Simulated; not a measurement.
# 1T-BiTeBr bilayer (AA) in a perpendicular field, part 4 of 4

What dipole does a perpendicular field induce in the 1T-BiTeBr bilayer (AA), and does the gap follow? A positive field points along +c.

Plane-wave DFT, r2SCAN-D4, built-in PAW (the session's first sound run).

So far, gap on the k-mesh (eV): step 3 (atoms held, field 0) 1.18; step 6 (field 0.15 V/Å) 1.33; step 7 (field 0.25 V/Å) 1.44; step 10 (relaxing the atoms, field 0.1 V/Å) 1.27; step 11 (relaxing the atoms, field -0.1 V/Å) 1.09.

## (15) Response at this level

This step: plane-wave DFT, LDA, built-in PAW; response to a field along the normal, atoms held.

The two signs of the field give the slope at this level.

Numbers from this step:

| Property | Result |
| --- | --- |
| equivalent conductor thickness p/(ε₀AE) | 11.34 Å |

The induced dipole is that of a conductor 11.34 Å thick.

## (16) Same geometry, cutoff 420 eV, functional PBE

This step: plane-wave DFT, PBE, built-in PAW.

The geometry is kept and the functional is PBE; other changes against the main runs: SCF threshold 1.0e-10 → 1.0e-09 eV, cutoff 500 → 420, k-mesh 12×12×1 → 6×6×1 and no dispersion term, which doesn't act on the electrons.

Input file input.yaml:

```yaml
crystal:
  lattice:
    - [4.2999215467, 0.0, 0.0]
    - [-2.1499607733, 3.7238412937, 0.0]
    - [0.0, 0.0, 28.3019087641]
  atoms:
    - { symbol: Br, position: [0.6666666667, 0.3333333333, 0.3179997531] }
    - { symbol: Bi, position: [0.0, 0.0, 0.3822326397] }
    - { symbol: Te, position: [0.3333333333, 0.6666666667, 0.4437810466] }
    - { symbol: Br, position: [0.6666666667, 0.3333333333, 0.5563097598] }
    - { symbol: Bi, position: [0.0, 0.0, 0.6204997576] }
    - { symbol: Te, position: [0.3333333333, 0.6666666667, 0.6820002469] }
kpoints:
  mp_grid: { grid: [6, 6, 1] }
hamiltonian:
  xc: pbe
scf:
  occupations: { method: fermi_dirac, width: 0.02585 }
  convergence: { dr2_threshold: 1.0e-09 }
efield:
  axis: 3
  dipole_correction: true
  ramp_position: 0.9675
  ramp_width: 0.0714
  amplitude: 0.1
output:
  write_potential: true
  write_density: true
  volumetric_format: npy
```

On the command line:

```sh
dft run input.yaml --threads 4 --pin off --max-ram 12288MiB --backend cpu --events-out ev --progress --plain --runs-dir out
```

Numbers of over 12 decimals in the logs are rounded to 6 here.

The log of the run:

```text
[...]
Crystal: 6 atoms, lattice volume = 453.177 Å³
Basis set: ecut = 420 eV, 8789 PW (Γ)
Bands: 46, of which v1, the nominal top of the filled ones, is band 38 counted from 1 (37 counted from 0)
Symmetry: 6 space group operations
[...]
k-points: 7 of 36 (time reversal used)
[...]
k-point 0: bands = [... 34 lower, -1.1000, -0.5043, -0.5043, -0.4482, 0.8257, 1.4139, 1.7495, 1.7495, ... 4 higher]
  k-point 1: bands = [... 34 lower, -1.2059, -0.8931, -0.6827, -0.2795, 1.3370, 1.9798, 2.1263, 2.2147, ... 4 higher]
  k-point 2: bands = [... 34 lower, -1.5360, -1.2299, -0.9363, -0.7656, 1.5680, 2.2696, 2.5734, 2.8526, ... 4 higher]
  k-point 6: bands = [... 34 lower, -1.5036, -1.3696, -1.1627, -0.6820, 2.0798, 2.9234, 2.9371, 3.1658, ... 4 higher]
[key lines of the parts left out:]
SCF converged after 13 iterations
Free energy (F): -44322.355125 eV
Fermi energy:    0.296804 eV
Dipole field:    D = 0.092220 V/Å  (p = 0.230958 e·Å, saw-weighted, corrected)
```

Elapsed: 3.7 s, on 4 threads of Intel Xeon Platinum 8488C (Sapphire Rapids), shared host; peak memory 0.85 GiB; 14 s of CPU time.

The dipole is 0.231 e·Å.

## (17) Same geometry, cutoff 420 eV, functional PBE (run 2)

The same run in the opposite field.

Changes to input.yaml since step 16:

```diff
@@ -24,3 +24,3 @@
   ramp_width: 0.0714
-  amplitude: 0.1
+  amplitude: -0.1
 output:
```

The log of the run:

```text
[...]
Crystal: 6 atoms, lattice volume = 453.177 Å³
Basis set: ecut = 420 eV, 8789 PW (Γ)
Bands: 46, of which v1, the nominal top of the filled ones, is band 38 counted from 1 (37 counted from 0)
Symmetry: 6 space group operations
[...]
k-points: 7 of 36 (time reversal used)
[...]
k-point 0: bands = [... 34 lower, -1.2271, -0.4247, -0.4247, -0.4070, 0.7195, 1.4990, 1.6263, 1.6263, ... 4 higher]
  k-point 1: bands = [... 34 lower, -1.1810, -0.9822, -0.5990, -0.2029, 1.2230, 2.0027, 2.0173, 2.1317, ... 4 higher]
  k-point 2: bands = [... 34 lower, -1.6197, -1.1807, -0.8484, -0.6935, 1.4512, 2.3392, 2.4503, 2.7365, ... 4 higher]
  k-point 6: bands = [... 34 lower, -1.4805, -1.4125, -1.0933, -0.5970, 1.9676, 2.8196, 2.9880, 3.0401, ... 4 higher]
[key lines of the parts left out:]
SCF converged after 13 iterations
Free energy (F): -44322.328860 eV
Fermi energy:    0.282120 eV
Dipole field:    D = 0.012588 V/Å  (p = 0.031525 e·Å, saw-weighted, corrected)
```

It took 4.7 s on 4 threads; peak memory 0.84 GiB.

The dipole is 0.0315 e·Å.

## (18) Response at this level

This step: plane-wave DFT, PBE, built-in PAW; response to a field along the normal, atoms held.

The induced dipole is that of a conductor 11.27 Å thick.

## (19) Same geometry, cutoff 500 eV, functional r2SCAN

This step: plane-wave DFT, r2SCAN, built-in PAW.

The geometry is kept and the functional is r2SCAN; other changes against the main runs: SCF threshold 1.0e-10 → 1.0e-09 eV, k-mesh 12×12×1 → 6×6×1 and no dispersion term, which doesn't act on the electrons.

Changes to input.yaml since step 17:

```diff
@@ -15,3 +15,3 @@
 hamiltonian:
-  xc: pbe
+  xc: r2scan
 scf:
@@ -24,3 +24,3 @@
   ramp_width: 0.0714
-  amplitude: -0.1
+  amplitude: 0.1
 output:
```

The log of the run:

```text
[...]
Crystal: 6 atoms, lattice volume = 453.177 Å³
Basis set: ecut = 500 eV, 11509 PW (Γ), exchange–correlation on 128×128×864 points (64 copies of the dense FFT grid, shifted against one another)
Bands: 46, of which v1, the nominal top of the filled ones, is band 38 counted from 1 (37 counted from 0)
Symmetry: 6 space group operations
[...]
k-point 0: bands = [... 34 lower, -1.4376, -0.7837, -0.7837, -0.6435, 0.8529, 1.5022, 1.6688, 1.6688, ... 4 higher]
  k-point 1: bands = [... 34 lower, -1.5058, -1.1643, -0.9725, -0.4884, 1.3298, 2.0250, 2.0612, 2.2283, ... 4 higher]
  k-point 2: bands = [... 34 lower, -1.8226, -1.5282, -1.2397, -0.9920, 1.5797, 2.3270, 2.5369, 2.8961, ... 4 higher]
  k-point 6: bands = [... 34 lower, -1.8253, -1.6571, -1.4652, -0.9189, 2.0829, 2.9657, 3.0095, 3.1823, ... 4 higher]
[key lines of the parts left out:]
SCF converged after 15 iterations
Free energy (F): -44400.743670 eV
Fermi energy:    0.205700 eV
Dipole field:    D = 0.095100 V/Å  (p = 0.238170 e·Å, saw-weighted, corrected)
```

Run time: 12 s. Hardware: 4 threads; peak memory 1.6 GiB; 45 s of CPU time.

The dipole is 0.238 e·Å.

## (20) Same geometry, cutoff 500 eV, functional r2SCAN (run 2)

The same run in the opposite field.

Changes to input.yaml since step 19:

```diff
@@ -24,3 +24,3 @@
   ramp_width: 0.0714
-  amplitude: 0.1
+  amplitude: -0.1
 output:
```

The log of the run:

```text
[...]
Crystal: 6 atoms, lattice volume = 453.177 Å³
Basis set: ecut = 500 eV, 11509 PW (Γ), exchange–correlation on 128×128×864 points (64 copies of the dense FFT grid, shifted against one another)
Bands: 46, of which v1, the nominal top of the filled ones, is band 38 counted from 1 (37 counted from 0)
Symmetry: 6 space group operations
[...]
k-point 0: bands = [... 34 lower, -1.5774, -0.6945, -0.6945, -0.5909, 0.7319, 1.5338, 1.5338, 1.5996, ... 4 higher]
  k-point 1: bands = [... 34 lower, -1.4711, -1.2651, -0.8788, -0.4021, 1.2034, 1.9257, 2.0442, 2.1633, ... 4 higher]
  k-point 2: bands = [... 34 lower, -1.9122, -1.4746, -1.1411, -0.9093, 1.4507, 2.4017, 2.4054, 2.7713, ... 4 higher]
  k-point 6: bands = [... 34 lower, -1.7788, -1.7219, -1.3857, -0.8227, 1.9579, 2.8798, 3.0408, 3.0446, ... 4 higher]
[key lines of the parts left out:]
SCF converged after 13 iterations
Free energy (F): -44400.715648 eV
Fermi energy:    0.188441 eV
Dipole field:    D = 0.016719 V/Å  (p = 0.041870 e·Å, saw-weighted, corrected)
```

Run time: 10 s. Hardware: 4 threads; peak memory 1.6 GiB.

The dipole is 0.0419 e·Å.

## (21) Response at this level

This step: plane-wave DFT, r2SCAN, built-in PAW; response to a field along the normal, atoms held.

The induced dipole is that of a conductor 11.09 Å thick.

## (22) Same geometry, cutoff 420 eV, functional HSE06

This step: plane-wave DFT, HSE06, built-in PAW.

The geometry is kept and the functional is HSE06; other changes against the main runs: SCF threshold 1.0e-10 → 1.0e-09 eV, cutoff 500 → 420, k-mesh 12×12×1 → 6×6×1 and no dispersion term, which doesn't act on the electrons.

Changes to input.yaml since step 20:

```diff
@@ -15,3 +15,3 @@
 hamiltonian:
-  xc: r2scan
+  xc: hse06
 scf:
@@ -24,3 +24,3 @@
   ramp_width: 0.0714
-  amplitude: -0.1
+  amplitude: 0.1
 output:
```

The log of the run:

```text
[...]
Crystal: 6 atoms, lattice volume = 453.177 Å³
Basis set: ecut = 420 eV, 8789 PW (Γ)
Bands: 46, of which v1, the nominal top of the filled ones, is band 38 counted from 1 (37 counted from 0)
Symmetry: 6 space group operations
[...]
k-points: 7 of 36 (time reversal used)
[...]
k-point 0: bands = [... 34 lower, -1.7033, -0.9881, -0.9881, -0.8534, 0.8726, 1.5869, 1.7996]
  k-point 1: bands = [... 34 lower, -1.7896, -1.4271, -1.1996, -0.6928, 1.3960, 2.1496, 2.2107]
  k-point 2: bands = [... 34 lower, -2.1364, -1.8339, -1.5028, -1.2358, 1.6379, 2.4534, 2.7037]
  k-point 6: bands = [... 34 lower, -2.1531, -1.9692, -1.7666, -1.1686, 2.1829, 3.1419, 3.1468]
  guard bands above this table: 5 of the run's 46 bands. The solve was not asked for them (output.publish_guard_bands: true or output.eigenvalues: true publishes all)
[key lines of the parts left out:]
Free energy (F): -44342.338153 eV
Fermi energy:    0.113257 eV
Dipole field:    D = 0.099402 V/Å  (p = 0.248943 e·Å, saw-weighted, corrected)
```

The job ended after 69 s (4 threads; peak memory 7 GiB; 4.4 min of CPU time).

The dipole is 0.249 e·Å.

## (23) Same geometry, cutoff 420 eV, functional HSE06 (run 2)

The same run in the opposite field.

Changes to input.yaml since step 22:

```diff
@@ -24,3 +24,3 @@
   ramp_width: 0.0714
-  amplitude: 0.1
+  amplitude: -0.1
 output:
```

The log of the run:

```text
[...]
Crystal: 6 atoms, lattice volume = 453.177 Å³
Basis set: ecut = 420 eV, 8789 PW (Γ)
Bands: 46, of which v1, the nominal top of the filled ones, is band 38 counted from 1 (37 counted from 0)
Symmetry: 6 space group operations
[...]
k-points: 7 of 36 (time reversal used)
[...]
--- Band table (eV; the first three rows and the last of 7) ---
  k-point 0: bands = [... 34 lower, -1.8489, -0.8955, -0.8955, -0.7963, 0.7450, 1.6589, 1.6589]
  k-point 1: bands = [... 34 lower, -1.7538, -1.5313, -1.1027, -0.6023, 1.2631, 2.0697, 2.1442]
  k-point 2: bands = [... 34 lower, -2.2279, -1.7805, -1.4009, -1.1492, 1.5030, 2.5339, 2.5631]
  k-point 6: bands = [... 34 lower, -2.0962, -2.0456, -1.6833, -1.0682, 2.0526, 3.0056, 3.2193]
[...]
[key lines of the parts left out:]
Free energy (F): -44342.307887 eV
Fermi energy:    0.094738 eV
Dipole field:    D = 0.021387 V/Å  (p = 0.053563 e·Å, saw-weighted, corrected)
```

Elapsed: 73 s, on 4 threads; peak memory 7 GiB.

The dipole is 0.0536 e·Å.

## (24) Side by side

Times are for 4 threads of Intel Xeon Platinum 8488C (Sapphire Rapids), shared host. The runs compared:

```csv
no.,functional,field,dipole along the normal (e·Å),time,memory (GiB)
1,lda,0.1 V/Å,0.2305,4.2 s,0.84
2,lda,-0.1 V/Å,0.02986,3.6 s,0.84
3,pbe,0.1 V/Å,0.2310,3.7 s,0.85
4,pbe,-0.1 V/Å,0.03152,4.7 s,0.84
5,r2scan,0.1 V/Å,0.2382,12 s,1.6
6,r2scan,-0.1 V/Å,0.04187,10 s,1.6
7,hse06,0.1 V/Å,0.2489,69 s,7.0
8,hse06,-0.1 V/Å,0.05356,73 s,7.0
```

## (25) Response at this level

This step: plane-wave DFT, HSE06, built-in PAW; response to a field along the normal, atoms held.

The induced dipole is that of a conductor 11.04 Å thick.

## (26) A changed input: scf.algorithm = "density_mixing"

This step: plane-wave DFT, r2SCAN-D4, built-in PAW.

A run with a changed input: it repeats the earlier run at 0.03 V/Å with scf.algorithm to density_mixing.

input.yaml, the sections that differ from step 23:

```yaml
kpoints:
  mp_grid: { grid: [12, 12, 1] }
  band_path:
    path: [[0, 0, 0], [0.5, 0, 0], [0.33333333, 0.33333333, 0], [0, 0, 0]]
    npoints: 16
hamiltonian:
  xc: r2scan
  dispersion: d4
scf:
  occupations: { method: fermi_dirac, width: 0.02585 }
  convergence: { dr2_threshold: 1.0e-10 }
  algorithm: density_mixing
efield:
  axis: 3
  dipole_correction: true
  ramp_position: 0.97
  ramp_width: 0.06
  amplitude: 0.03
# crystal, output: as in step 23
```

The log of the run:

```text
[...]
Crystal: 6 atoms, lattice volume = 453.177 Å³
Basis set: ecut = 500 eV, 11509 PW (Γ), exchange–correlation on 128×128×864 points (64 copies of the dense FFT grid, shifted against one another)
Bands: 46, of which v1, the nominal top of the filled ones, is band 38 counted from 1 (37 counted from 0)
Symmetry: 6 space group operations
[...]
k-points: 19 of 144 (time reversal used)
[...]
SCF iter   1: F=—  HF=-44401.351474 eV  |F-HF|=—  |Δ(HF+E_count)|=         —  Δρ=2.50e-3  dr2=8.86e-2  dr2_τ=1.19e-2  ethr=1.77e-3  p=0.156 e·Å  D=6.22e-2 V/Å  ΔV_dip=-1.76 eV  dr2_dipole=7.35e-4  V_vac-E_F(+/−)=4.86/5.84 eV  ⟨swp⟩=14.6  Hψ=5007  notcnv=0  defer=1
[...]
SCF iter  15: F=-44401.364605 eV  HF=-44401.364605 eV  |F-HF|=4.37e-11  |Δ(HF+E_count)|=  6.55e-11  Δρ=2.42e-8  dr2=1.64e-11  dr2_τ=9.54e-14  ethr=1.00e-12  p=0.172 e·Å  D=6.85e-2 V/Å  ΔV_dip=-1.94 eV  dr2_dipole=1.36e-12  V_vac-E_F(+/−)=4.75/5.91 eV  ⟨swp⟩=2.9  Hψ=2046  notcnv=0
SCF 1 converged in 15 iterations: F = -44401.364605 eV  dr2 = 1.64e-11
[...]
SCF converged after 15 iterations
[...]
Free energy (F): -44401.364605 eV
[...]
Internal energy: -44401.364605 eV  (E = F + TS)
E sigma→0 (E₀):  -44401.364605 eV
Fermi energy:    0.221217 eV
Dipole field:    D = 0.068526 V/Å  (p = 0.171616 e·Å, saw-weighted, corrected)
Work function:   not extracted (applied field tilts the vacuum); planar V_es + V_field profile in the machine report
[...]
--- Band table (eV; the first three rows and the last of 19) ---
  k-point 0: bands = [... 34 lower, -1.5022, -0.7480, -0.7480, -0.6238, 0.7973, 1.5413, 1.6070, 1.6070, ... 4 higher]
  k-point 1: bands = [... 34 lower, -1.4076, -1.0430, -0.8044, -0.4607, 1.0972, 1.6283, 1.7246, 1.8676, ... 4 higher]
  k-point 2: bands = [... 34 lower, -1.4886, -1.2169, -0.9353, -0.4542, 1.2726, 1.9994, 2.0494, 2.1782, ... 4 higher]
  k-point 18: bands = [... 34 lower, -1.7858, -1.7124, -1.4353, -0.8816, 2.0277, 2.9524, 2.9946, 3.1206, ... 4 higher]
```

Wall time 37 s (4 threads); peak memory 1.9 GiB.

This step gave:

```
gap on the k-mesh                  : 1.208 eV
dipole along the normal            : 0.1716 e·Å
gap along the path                 : 1.208 eV
smallest direct gap along the path : 1.416 eV
gap, the smaller of path and mesh  : 1.208 eV
```

Electronic bands along the path, in eV, zero at the Fermi level of the run, which the smearing sets inside the gap:

```csv
point,band 35,band 36,band 37,band 38,band 39,band 40,band 41,band 42
Γ,-1.72,-0.97,-0.97,-0.84,0.58,1.32,1.39,1.39
halfway,-1.79,-1.67,-1.30,-0.88,1.15,2.00,2.06,2.47
M,-2.32,-1.87,-1.53,-1.42,1.43,2.25,2.37,2.49
halfway,-2.08,-1.89,-1.64,-1.17,2.00,2.18,2.66,2.91
K,-2.01,-1.93,-1.66,-1.10,1.81,2.73,2.77,2.90
halfway,-1.80,-1.61,-1.51,-0.77,1.64,1.88,2.44,2.51
Γ,-1.72,-0.97,-0.97,-0.84,0.58,1.32,1.39,1.39
```

```csv
quantity,this run,earlier run,difference
dipole along the normal (e·Å),0.1716,0.1716,0
gap along the path (eV),1.208,1.208,0
smallest direct gap along the path (eV),1.416,1.416,0
gap on the k-mesh (eV),1.208,1.208,0
```

Nothing in the table moves by 0.01 in its unit (for the dipole 0.5 % and 5e-5 e·Å).

## (27) The same run with other settings: basis.ecutwfc = "58.8 Ry"

Another changed input: it repeats the earlier run at 0.03 V/Å with basis.ecutwfc to 58.8 Ry.

Changes to input.yaml since step 26:

```diff
@@ -23,3 +23,2 @@
   convergence: { dr2_threshold: 1.0e-10 }
-  algorithm: density_mixing
 efield:
@@ -34 +33,3 @@
   volumetric_format: npy
+basis:
+  ecutwfc: "58.8 Ry"
```

The log of the run:

```text
[...]
Crystal: 6 atoms, lattice volume = 453.177 Å³
Basis set: ecut = 800.014756 eV, 23207 PW (Γ), exchange–correlation on 160×160×1080 points (64 copies of the dense FFT grid, shifted against one another)
Bands: 46, of which v1, the nominal top of the filled ones, is band 38 counted from 1 (37 counted from 0)
Symmetry: 6 space group operations
[...]
k-points: 19 of 144 (time reversal used)
[...]
SCF iter   1: F=—  HF=-44401.360097 eV  |F-HF|=—  |Δ(HF+E_count)|=         —  Δρ=2.51e-3  dr2=8.87e-2  dr2_τ=1.20e-2  ethr=1.77e-3  p=0.156 e·Å  D=6.22e-2 V/Å  ΔV_dip=-1.76 eV  dr2_dipole=7.39e-4  V_vac-E_F(+/−)=4.86/5.84 eV  ⟨swp⟩=14.4  Hψ=4932  notcnv=0  defer=2
[...]
SCF iter  13: F=-44401.372861 eV  HF=-44401.372861 eV  |F-HF|=8.00e-11  |Δ(HF+E_count)|=  9.46e-11  Δρ=1.80e-8  dr2=3.41e-12  dr2_τ=1.00e-13  ethr=1.00e-12  p=0.172 e·Å  D=6.85e-2 V/Å  ΔV_dip=-1.94 eV  dr2_dipole=4.62e-13  V_vac-E_F(+/−)=4.75/5.91 eV  ⟨swp⟩=1.9  Hψ=1937  notcnv=0
SCF 1 converged in 13 iterations: F = -44401.372861 eV  dr2 = 3.41e-12
[...]
SCF converged after 13 iterations
[...]
Free energy (F): -44401.372861 eV
[...]
Internal energy: -44401.372861 eV  (E = F + TS)
E sigma→0 (E₀):  -44401.372861 eV
Fermi energy:    0.221078 eV
Dipole field:    D = 0.068529 V/Å  (p = 0.171626 e·Å, saw-weighted, corrected)
Work function:   not extracted (applied field tilts the vacuum); planar V_es + V_field profile in the machine report
[...]
--- Band table (eV; the first three rows and the last of 19) ---
  k-point 0: bands = [... 34 lower, -1.5024, -0.7481, -0.7481, -0.6239, 0.7971, 1.5413, 1.6069, 1.6069, ... 4 higher]
  k-point 1: bands = [... 34 lower, -1.4078, -1.0432, -0.8045, -0.4608, 1.0970, 1.6281, 1.7245, 1.8675, ... 4 higher]
  k-point 2: bands = [... 34 lower, -1.4887, -1.2172, -0.9354, -0.4544, 1.2725, 1.9992, 2.0493, 2.1780, ... 4 higher]
  k-point 18: bands = [... 34 lower, -1.7860, -1.7126, -1.4354, -0.8817, 2.0275, 2.9521, 2.9945, 3.1204, ... 4 higher]
```

The job ended after 63 s (4 threads; peak memory 3.4 GiB; 4.1 min of CPU time).

Electronic bands along the path, in eV, zero at the Fermi level of the run, which the smearing sets inside the gap:

(Unchanged from step 26.)

```csv
quantity,this run,earlier run,difference
dipole along the normal (e·Å),0.1716,0.1716,9.3e-6
gap along the path (eV),1.208,1.208,-2.3e-5
smallest direct gap along the path (eV),1.416,1.416,-6.2e-5
gap on the k-mesh (eV),1.208,1.208,-2.3e-5
```

Nothing in the table moves by 0.01 in its unit (for the dipole 0.5 % and 5e-5 e·Å). The run took 13 SCF cycles against 15.

On this path the gap is indirect, 1.21 eV, with the valence top between K and Γ and the conduction bottom at Γ. The least direct gap is 1.42 eV.

## (28) Summary of results

* gap without field: 1.18 eV
* ionisation energy, upper face: 5.16 eV
* electron affinity, upper face: 3.99 eV
* step between the vacuum levels: -1.61 eV
* equivalent conductor thickness, atoms held: 11.1 Å
* equivalent conductor thickness, atoms relaxed: 11.4 Å
* equivalent conductor thickness, LDA: 11.3 Å
* equivalent conductor thickness, PBE: 11.3 Å
* equivalent conductor thickness, r2SCAN: 11.1 Å
* equivalent conductor thickness, HSE06: 11.0 Å

In words: The induced dipole equals that of a perfect conductor 11.06 Å thick, while the outer atoms lie 10.30 Å apart; an out-of-plane ε follows only once a thickness t is chosen, by 1 − 1/ε = 11.06 Å / t. The two faces differ: the vacuum level above lies 1.61 eV lower than the one below. The gap goes from 1.18 eV to 0.92 eV at -0.25 V/Å. Letting the atoms follow the field adds 0.32 Å to the equivalent conductor thickness: the ionic part of the response. Across the functionals the thickness runs from 11.04 to 11.34 Å; those runs use a coarser k-mesh, so they are to be compared with each other. With the field reversed the gap is 1.44 eV at 0.25 V/Å. Semilocal functionals give gaps that are too small, and excitons are not included. Spin-orbit coupling is left out, which matters for the bands of elements this heavy.

[Logs are printed without paths, hosts, clocks, repeated set-up lines and the standing remarks that a program may print on its own settings, such as how far it seeks lower states.]

[Hosts, paths, dates, database ids (printed as entryN), source tags and the programs' standing remarks are cut or masked in the printed files.]

[Maps of the electrostatic potential energy from the program leave out the sawtooth potential of an applied field or a dipole correction, so their vacuum need not be flat; planar profiles and work functions include it.]
